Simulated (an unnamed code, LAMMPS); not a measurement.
# Binding across the interface in amorphous film on crystalline C, (100) (216 atoms), part 2 of 3

How much energy holds the two parts of amorphous film on crystalline C, (100) (216 atoms) together, and how does it fall off with distance?

unnamed code; Kohn-Sham DFT, RPBE, PAW (set soft_2), plane waves.

The cell: 216 C. The network of bonds at the start is that of the classical potential that made the cell. The main run has no spin polarisation. The Brillouin zone is sampled at Γ only, in a cell whose shortest periodic width is 11 Å.

So far. Step 2 (Single point at the start): The r.m.s. force at the start is 1.2 eV/Å. Step 3 (Relaxation): The relaxation converged after 36 steps, 61.5 eV below its start, with a largest force component of 0.030 eV/Å.

**4. Single point at the relaxed geometry**

One more single point at the end of the walk gives the fuller output and checks the residual forces.

input.yaml reads:

```yaml
crystal:
  lattice:
    - [10.698, 0.0, 0.0]
    - [0.0, 10.698, 0.0]
    - [0.0, 0.0, 22.98329]
  atoms:
    - { symbol: C, position: [0.05314, 0.12982, 0.90332] }
    - { symbol: C, position: [0.17165, 0.18278, 0.93204] }
    - { symbol: C, position: [0.0963, 0.25806, 0.97688] }
    - { symbol: C, position: [0.17117, 0.3398, 0.01651] }
    - { symbol: C, position: [0.25677, 0.09513, 0.97123] }
    - { symbol: C, position: [0.33902, 0.17835, 0.01516] }
    [... 204 atom lines left out ...]
    - { symbol: C, position: [0.53832, 0.86776, 0.27684] }
    - { symbol: C, position: [0.79555, 0.40465, 0.30759] }
    - { symbol: C, position: [0.9814, 0.49601, 0.23795] }
    - { symbol: C, position: [0.04832, 0.23547, 0.15767] }
    - { symbol: C, position: [0.6857, 0.3519, 0.2696] }
    - { symbol: C, position: [0.99822, 0.65316, 0.08333] }
kpoints:
  mp_grid: { grid: [1, 1, 1] }
hamiltonian:
  xc: rpbe
scf:
  occupations: { method: gaussian, width: 0.05 }
output:
  forces: true
  populations: true
  dos:
    method: { smearing: { sigma: 0.15 } }
    de: 0.1
    projected:
      site_lists:
        C: [C]
        crystal: [0, 1, 2, 3, 4, 5, 6, 7, 8, 9, 10, 11, 12, 13, 14, 15, 16, 17, 18, 19, 20, 21, 22, 23, 24, 25, 26, 27, 28, 29, 30, 31, 32, 33, 34, 35, 36, 37, 38, 39, 40, 41, 42, 43, 44, 45, 46, 47, 48, 49, 50, 51, 52, 53, 54, 55, 56, 57, 58, 59, 60, 61, 62, 63, 64, 65, 66, 67, 68, 69, 70, 71]
  eigenvalues: true
  write_density: true
  write_potential: true
  volumetric_format: npy
```

Started as:

```console
$ dft run input.yaml --threads 4 --pin off --max-ram 8192MiB --backend cpu --events-out ev --progress --plain --runs-dir out
```

Numbers of over 12 decimals in the logs are rounded to 6 here.

The log of the run:

```text
[...]
Crystal: 216 atoms, lattice volume = 2630.373 Å³
Basis set: ecut = 420 eV, 51353 PW (Γ), exchange–correlation on 144×144×320 points (8 copies of the dense FFT grid, shifted against one another)
Bands: 648, of which v1, the nominal top of the filled ones, is band 432 counted from 1 (431 counted from 0)
Symmetry: 1 space group operations
[...]
k-points: 1
[...]
SCF iter   1: F=—  HF=-54327.771912 eV  |F-HF|=—  |Δ(HF+E_count)|=         —  Δρ=1.32e-2  dr2=1.71e1  ethr=1.77e-3  ⟨swp⟩=7.0  Hψ=3374  notcnv=0  defer=183
[...]
SCF iter  22: F=-54326.049391 eV  HF=-54326.049391 eV  |F-HF|=2.34e-8  |Δ(HF+E_count)|=   2.89e-8  Δρ=1.31e-6  dr2=7.77e-8  ethr=1.16e-11  ⟨swp⟩=37.0  Hψ=7374  notcnv=0
SCF 1 converged in 22 iterations: F = -54326.049391 eV  dr2 = 7.77e-8
[...]
WARN: The output density's exchange-correlation potential varies sharply where the density is thin. Do not read a vacuum level from v_tot or v_xc, or from such a field of the output density. On a cell that repeats whose density bears no net charge and no dipole along the vacuum's axis use v_es (v_loc + v_h of the components); [...]
SCF converged after 22 iterations
Free energy (F): -54326.049391 eV
[...]
Internal energy: -54325.997713 eV  (E = F + TS)
E sigma→0 (E₀):  -54326.023552 eV
Entropy (-TS):   -0.051678 eV (-0.239 meV/atom)
Fermi energy:    4.068892 eV
[...]
--- Forces (eV/Å), atoms counted from 1 ---
  atom   1  C     -0.00131630     0.00195765    -0.00036526
  atom   2  C      0.00306674     0.00011296     0.00461520
  atom   3  C      0.00524798     0.00512479    -0.00677601
  atom   4  C      0.00408137    -0.00255575    -0.00396983
  atom   5  C     -0.00134071     0.00018071    -0.00442079
  atom   6  C      0.00002589    -0.00070564    -0.00323643
  atom   7  C      0.00037371    -0.00083478    -0.00040371
  atom   8  C      0.00017533    -0.00058166     0.00455246
  atom   9  C     -0.00118974     0.00381636    -0.00118065
  atom  10  C      0.00067035    -0.00138965    -0.00386871
  atom  11  C     -0.00108081    -0.00026791     0.00222799
  atom  12  C     -0.00276913    -0.00100056    -0.00045755
  atom  13  C      0.00335481    -0.00026047    -0.00148002
  atom  14  C      0.00006668    -0.00280650     0.00016906
[...]
atom 215  C     -0.00009193    -0.00021286     0.00406779
  atom 216  C      0.00156029    -0.00075802    -0.00224210
  max |Σ_I F_I| component: 5.27e-5 eV/Å
--- Band table (eV) ---
[...]
--- Löwdin populations: 216 sites ---
  site symbol       q [e]
     0      C      3.9873
     1      C      3.9744
     2      C      3.9291
[...]
215      C      3.9768
  spilling = 0.006521 (of n_electrons = 864.000000)
```

Elapsed: 98 s, on 4 threads of AMD EPYC 7R43, shared host; peak memory 4.2 GiB.

The program notes that the exchange-correlation potential is rough where the density is thin.

Numbers from this run:

* free energy: -54326.0494 eV
* free energy per atom: -251.5095 eV/atom
* SCF cycles: 22
* r.m.s. force component: 0.0051 eV/Å
* longest force: 0.03899 eV/Å
* Fermi energy: 4.069 eV
* levels partly filled by over 2 per cent: 2
* spilling of the projection: 0.006521

The mean of these charges, 0.026 e, is only the charge that the projection spills.

Löwdin charges by element and coordination (they lack the spilled electrons, 0.026 e an atom on average):

```csv
element,coordination,atoms,mean charge (e),spread,least,most
C,all,216,0.0261,0.0225,-0.0722,0.0939
C,2,1,0.0523,0,0.0523,0.0523
C,3,102,0.0246,0.0272,-0.0722,0.0939
C,4,113,0.0272,0.017,-0.0131,0.0735
```

By region:

| region | atoms | mean length of the force (eV/Å) |
| --- | --- | --- |
| crystal | 72 | 0.004 |
| amorphous | 144 | 0.008 |

Density of states as counts of states in windows of 1 eV (from the Fermi level), total and the larger projections:

```
from (eV)  to (eV)  total   C p  crystal  C s
      -10       -9   45.2  37.0     14.4  7.9
       -9       -8   59.1  50.8     21.2  7.8
       -8       -7   62.8  55.8     19.5  6.5
       -7       -6   70.6  64.9     24.0  5.3
       -6       -5   78.5  73.8     28.6  4.4
       -5       -4   67.5  64.3     23.8  2.9
       -4       -3   49.1  47.0     13.1  2.0
       -3       -2   42.3  40.5     13.2  1.6
       -2       -1   31.1  29.2     11.7  1.7
       -1        0   19.2  17.9      2.4  1.0
        0        1   25.9  23.2      7.4  2.2
        1        2   26.4  23.7      9.9  2.0
        2        3   24.3  20.8      0.8  2.6
        3        4   32.4  23.5      5.4  5.2
        4        5   34.5  22.8      9.6  6.3
```

Between -23 and -10 eV lie 340 more states.

The levels nearest the highest filled one (over half full), pooled over k-points and spins:

```
level less the highest filled one (eV)  occupation
                                -0.592           2
                                -0.536           2
                                -0.363           2
                                -0.341           2
                                -0.178           2
                                     0        1.32
                                0.0296       0.675
                                 0.165           0
                                 0.260           0
                                 0.384           0
                                 0.570           0
                                 0.594           0
```

Planar average of the electrostatic potential energy along the normal, with the Fermi level as zero, after a running mean with a triangular window 4 Å wide at its base:

```
height (Å)  potential energy (eV)
       0.0                 -11.84
       0.7                 -11.50
       1.3                 -11.21
       2.0                 -10.64
       2.6                 -10.05
       3.3                  -9.05
       3.9                  -8.16
       4.6                  -7.39
       5.2                  -7.11
       5.9                  -7.00
       6.5                  -6.87
       7.2                  -7.17
       7.9                  -7.78
       8.5                  -7.65
       9.2                  -5.45
       9.8                  -2.26
      10.5                   1.59
      11.1                   3.56
      11.8                   4.48
      12.4                   4.60
      13.1                   4.63
      13.6                   4.64
      14.4                   4.65
      14.9                   4.66
      15.7                   4.67
      16.4                   4.68
      17.0                   4.68
      17.7                   4.66
      18.2                   4.51
      19.0                   3.34
      19.5                   0.96
      20.3                  -3.53
      20.8                  -7.48
      21.5                 -10.76
      22.1                 -11.82
      22.8                 -11.92
```

Electrostatic potential energy in the cb plane at fractional x = 0.015, with atoms of C within 0.2 Å of it. With pseudopotentials it is smooth inside the atoms' cores, unlike the true potential.

Ten even steps from '0' (-30 eV) to '9' (9 eV), each cell a mean:
```
8997435789999999999999999999999999999999743567
8884001799999999999999999999999999999999988656
8884002899999999999999999999999999999999998875
6764457999999999999999999999999999999999999885
4720179999999999999999999999999999999999988877
6852489999999999999999999999999999999999866777
8988899999999999999999999999999999999998400378
9999999999999999999999999999999999999998200178
9999999999999999999999999999999999999998633567
8877789999999999999999999999999999999999887655
8730058999999999999999999999999999999999998764
8710038999999999999999999999999999999999998871
9852369999999999999999999999999999999999988874
9840069999999999999999999999999999999999877777
9700038999999999999999999999999999999998301588
9842268999999999999999999999999999999997000388
9887778999999999999999999999999999999987301677
9998888999999999999999999999999999999974357776
8999866899999999999999999999999999999961158876
7898742589999999999999999999999999999961058886
4899730279999999999999999999999999999950037887
6899864689999999999999999999999999999973245777
8999887889999999999999999999999999999998400278
7999877789999999999999999999999999999998400078
```
Columns run along c (16.0 Å, from fractional 0.30 to 1.00 of the cell; values clipped at the 3rd and 97th percentile), rows up along b (10.7 Å). Atoms in or near the plane, at fractional coordinates: C at (0.93, 0.34), C at (0.93, 0.68), C at (0.94, 0.02), C at (0.37, 0.91), C at (0.35, 0.38), C at (0.35, 0.51).

Valence density in the cb plane at fractional x = 0.015, with atoms of C within 0.2 Å of it. It is the smooth field of the valence electrons, not physical close to the nuclei.

Values in e/Å³, 13 rows by 16 columns, each cell a mean:
```
0.2 1.1 0.9 0.1 0.0 0.0 0.0 0.0 0.0 0.0 0.0 0.0 0.0 0.1 0.6 0.8
0.4 1.4 0.6 0.0 0.0 0.0 0.0 0.0 0.0 0.0 0.0 0.0 0.0 0.0 0.1 0.6
0.9 1.0 0.2 0.0 0.0 0.0 0.0 0.0 0.0 0.0 0.0 0.0 0.0 0.1 0.2 0.5
0.3 0.3 0.1 0.0 0.0 0.0 0.0 0.0 0.0 0.0 0.0 0.0 0.0 0.3 1.2 0.6
0.1 0.1 0.0 0.0 0.0 0.0 0.0 0.0 0.0 0.0 0.0 0.0 0.0 0.2 1.1 0.7
0.5 1.0 0.1 0.0 0.0 0.0 0.0 0.0 0.0 0.0 0.0 0.0 0.0 0.0 0.2 0.8
0.6 1.4 0.2 0.0 0.0 0.0 0.0 0.0 0.0 0.0 0.0 0.0 0.0 0.0 0.1 0.7
0.5 1.4 0.2 0.0 0.0 0.0 0.0 0.0 0.0 0.0 0.0 0.0 0.0 0.2 0.8 0.5
0.4 1.0 0.2 0.0 0.0 0.0 0.0 0.0 0.0 0.0 0.0 0.0 0.0 0.4 1.5 0.6
0.1 0.3 0.2 0.0 0.0 0.0 0.0 0.0 0.0 0.0 0.0 0.0 0.0 0.6 1.0 0.6
0.3 0.6 1.0 0.1 0.0 0.0 0.0 0.0 0.0 0.0 0.0 0.0 0.1 1.1 1.0 0.5
0.4 0.4 0.9 0.1 0.0 0.0 0.0 0.0 0.0 0.0 0.0 0.0 0.1 0.7 1.1 0.5
0.3 0.3 0.4 0.1 0.0 0.0 0.0 0.0 0.0 0.0 0.0 0.0 0.0 0.3 1.4 0.7
```
Columns run along c (16.0 Å, from fractional 0.30 to 1.00 of the cell), rows up along b (10.7 Å). Atoms in or near the plane, at fractional coordinates: C at (0.93, 0.34), C at (0.93, 0.68), C at (0.94, 0.02), C at (0.37, 0.91), C at (0.35, 0.38), C at (0.35, 0.51).

2 levels are partly filled, by over 2 % (at Γ alone): no clear gap opens at this level. Levels of broken or missing bonds inside a gap of the host would look the same. Löwdin charges run from -0.07 to +0.09 e, about a mean that is the spilled charge alone. Within 0.4 eV of the Fermi level the largest share is C p (94 % of the projected weight). The potential slopes across the vacuum by 0.015 eV/Å: the slab bears a dipole, and with periodic images along the normal there is no flat vacuum level to read.

**5. The lower part alone**

The lower part (crystal) is solved alone, atoms held, in the same cell.

input.yaml reads:

```yaml
crystal:
  lattice:
    - [10.698, 0.0, 0.0]
    - [0.0, 10.698, 0.0]
    - [0.0, 0.0, 22.98329]
  atoms:
    - { symbol: C, position: [0.05314, 0.12982, 0.90332] }
    - { symbol: C, position: [0.17165, 0.18278, 0.93204] }
    - { symbol: C, position: [0.0963, 0.25806, 0.97688] }
    - { symbol: C, position: [0.17117, 0.3398, 0.01651] }
    - { symbol: C, position: [0.25677, 0.09513, 0.97123] }
    - { symbol: C, position: [0.33902, 0.17835, 0.01516] }
    [... 60 atom lines left out ...]
    - { symbol: C, position: [0.7487, 0.92867, 0.98109] }
    - { symbol: C, position: [0.83911, 0.02007, 0.02166] }
    - { symbol: C, position: [0.92603, 0.7733, 0.97509] }
    - { symbol: C, position: [0.00343, 0.85223, 0.01454] }
    - { symbol: C, position: [0.87997, 0.96891, 0.90756] }
    - { symbol: C, position: [0.99861, 0.01871, 0.9353] }
kpoints:
  mp_grid: { grid: [1, 1, 1] }
hamiltonian:
  xc: rpbe
scf:
  occupations: { method: gaussian, width: 0.05 }
output:
  forces: true
  eigenvalues: true
  write_density: true
  write_potential: true
  volumetric_format: npy
```

The log of the run:

```text
[...]
Crystal: 72 atoms, lattice volume = 2630.373 Å³
Basis set: ecut = 420 eV, 51353 PW (Γ), exchange–correlation on 144×144×320 points (8 copies of the dense FFT grid, shifted against one another)
Bands: 216, of which v1, the nominal top of the filled ones, is band 144 counted from 1 (143 counted from 0)
Symmetry: 1 space group operations
[...]
k-points: 1
[...]
SCF iter   1: F=—  HF=-18057.306065 eV  |F-HF|=—  |Δ(HF+E_count)|=         —  Δρ=9.23e-3  dr2=4.02e0  ethr=1.77e-3  ⟨swp⟩=7.0  Hψ=1125  notcnv=0  defer=50
[...]
SCF iter  19: F=—  HF=-18056.901440 eV  |F-HF|=—  |Δ(HF+E_count)|=   3.36e-8  Δρ=1.53e-6  dr2=1.29e-7  ethr=1.01e-10  ⟨swp⟩=2.0  Hψ=174  notcnv=0  defer=63
SCF iter  20: F=-18056.901440 eV  HF=-18056.901440 eV  |F-HF|=8.64e-9  |Δ(HF+E_count)|=   3.37e-9  Δρ=8.73e-7  dr2=2.41e-8  ethr=3.47e-11  ⟨swp⟩=43.0  Hψ=2906  notcnv=0
SCF 1 converged in 20 iterations: F = -18056.901440 eV  dr2 = 2.41e-8
[...]
SCF converged after 20 iterations
Free energy (F): -18056.901440 eV
[...]
Internal energy: -18056.900922 eV  (E = F + TS)
E sigma→0 (E₀):  -18056.901181 eV
Entropy (-TS):   -0.000518 eV (-0.007 meV/atom)
Fermi energy:    -3.235444 eV
[...]
Σ components = -18056.901440   (vs F -18056.901440, Δ=0.00e0)
--- Forces (eV/Å), atoms counted from 1 ---
  atom   1  C      0.86505036    -0.78073713     0.26907574
  atom   2  C      0.53904096    -0.94232626    -0.93183901
  atom   3  C     -1.31735703     1.29842347     5.27641296
  atom   4  C      1.29773043     1.74327849    -2.24045422
[...]
atom  72  C      0.83254913    -0.39684594    -1.07540529
  max |Σ_I F_I| component: 4.47e-5 eV/Å
--- Band table (eV) ---
[...]
```

Elapsed: 23 s, on 4 threads; peak memory 2.1 GiB; 84 s of CPU time.

**6. The upper part alone**

The upper part (amorphous) is solved alone in the same way.

input.yaml, the sections that differ from step 5:

```yaml
crystal:
  lattice:
    - [10.698, 0.0, 0.0]
    - [0.0, 10.698, 0.0]
    - [0.0, 0.0, 22.98329]
  atoms:
    - { symbol: C, position: [0.85656, 0.10397, 0.18638] }
    - { symbol: C, position: [0.59024, 0.26855, 0.06195] }
    - { symbol: C, position: [0.23482, 0.76472, 0.13349] }
    - { symbol: C, position: [0.46746, 0.65784, 0.1923] }
    - { symbol: C, position: [0.76601, 0.50021, 0.35675] }
    - { symbol: C, position: [0.02265, 0.90694, 0.37403] }
    [... 132 atom lines left out ...]
    - { symbol: C, position: [0.53832, 0.86776, 0.27684] }
    - { symbol: C, position: [0.79555, 0.40465, 0.30759] }
    - { symbol: C, position: [0.9814, 0.49601, 0.23795] }
    - { symbol: C, position: [0.04832, 0.23547, 0.15767] }
    - { symbol: C, position: [0.6857, 0.3519, 0.2696] }
    - { symbol: C, position: [0.99822, 0.65316, 0.08333] }
# kpoints, hamiltonian, scf, output: as in step 5
```

The log of the run:

```text
[...]
Crystal: 144 atoms, lattice volume = 2630.373 Å³
Basis set: ecut = 420 eV, 51353 PW (Γ), exchange–correlation on 144×144×320 points (8 copies of the dense FFT grid, shifted against one another)
Bands: 432, of which v1, the nominal top of the filled ones, is band 288 counted from 1 (287 counted from 0)
Symmetry: 1 space group operations
[...]
k-points: 1
[...]
SCF iter   1: F=—  HF=-36162.373686 eV  |F-HF|=—  |Δ(HF+E_count)|=         —  Δρ=1.26e-2  dr2=2.34e1  ethr=1.77e-3  ⟨swp⟩=7.0  Hψ=2186  notcnv=0  defer=115
[...]
SCF iter  15: F=-36161.007915 eV  HF=-36161.007914 eV  |F-HF|=2.69e-7  |Δ(HF+E_count)|=   4.80e-7  Δρ=1.27e-6  dr2=8.04e-8  ethr=1.74e-11  ⟨swp⟩=46.0  Hψ=5427  notcnv=0
SCF 1 converged in 15 iterations: F = -36161.007915 eV  dr2 = 8.04e-8
[...]
SCF converged after 15 iterations
Free energy (F): -36161.007915 eV
[...]
Internal energy: -36160.960236 eV  (E = F + TS)
E sigma→0 (E₀):  -36160.984075 eV
Entropy (-TS):   -0.047679 eV (-0.331 meV/atom)
Fermi energy:    0.299339 eV
[...]
--- Forces (eV/Å), atoms counted from 1 ---
  atom   1  C      0.36572156     0.47580057    -0.03834542
  atom   2  C      0.39653977     0.09054939     2.45554938
  atom   3  C      0.01174137    -0.20966242     0.21961833
  atom   4  C      0.31600804     0.37461523     0.76551711
  atom   5  C      0.00816531     0.05357401     0.00751052
  atom   6  C     -0.03124040    -0.04510156    -0.02651106
  atom   7  C     -2.77231167    -2.79725593     1.02291078
  atom   8  C      0.08126987     0.08594412    -0.00957239
  atom   9  C      0.42331668    -0.28500445     0.41369444
  atom  10  C     -0.15217739    -0.09653955     0.01234158
  atom  11  C     -0.30573948     0.15054636     0.10831659
  atom  12  C     -0.09957876     0.03510819    -0.00580735
  atom  13  C      0.01267552    -0.04689978    -0.02663022
  atom  14  C      0.00289114    -0.03539339    -0.01081527
[...]
atom 143  C      0.00530415     0.05019839    -0.00135916
  atom 144  C     -0.15090029     0.19829890    -3.09745243
  max |Σ_I F_I| component: 5.38e-5 eV/Å
--- Band table (eV) ---
[...]
```

Run time: 46 s. Hardware: 4 threads; peak memory 3.2 GiB; 2.9 min of CPU time.

The whole (-54326.049 eV) less the lower (-18056.901 eV) and the upper part (-36161.008 eV) leaves -108.140 eV.

(Part 2 of 3 ends here.)

[Logs are printed without paths, hosts, clocks, repeated set-up lines and the standing remarks that a program may print on its own settings, such as how far it seeks lower states.]

[Hosts, paths, dates, database ids (printed as entryN), source tags and the programs' standing remarks are cut or masked in the printed files.]
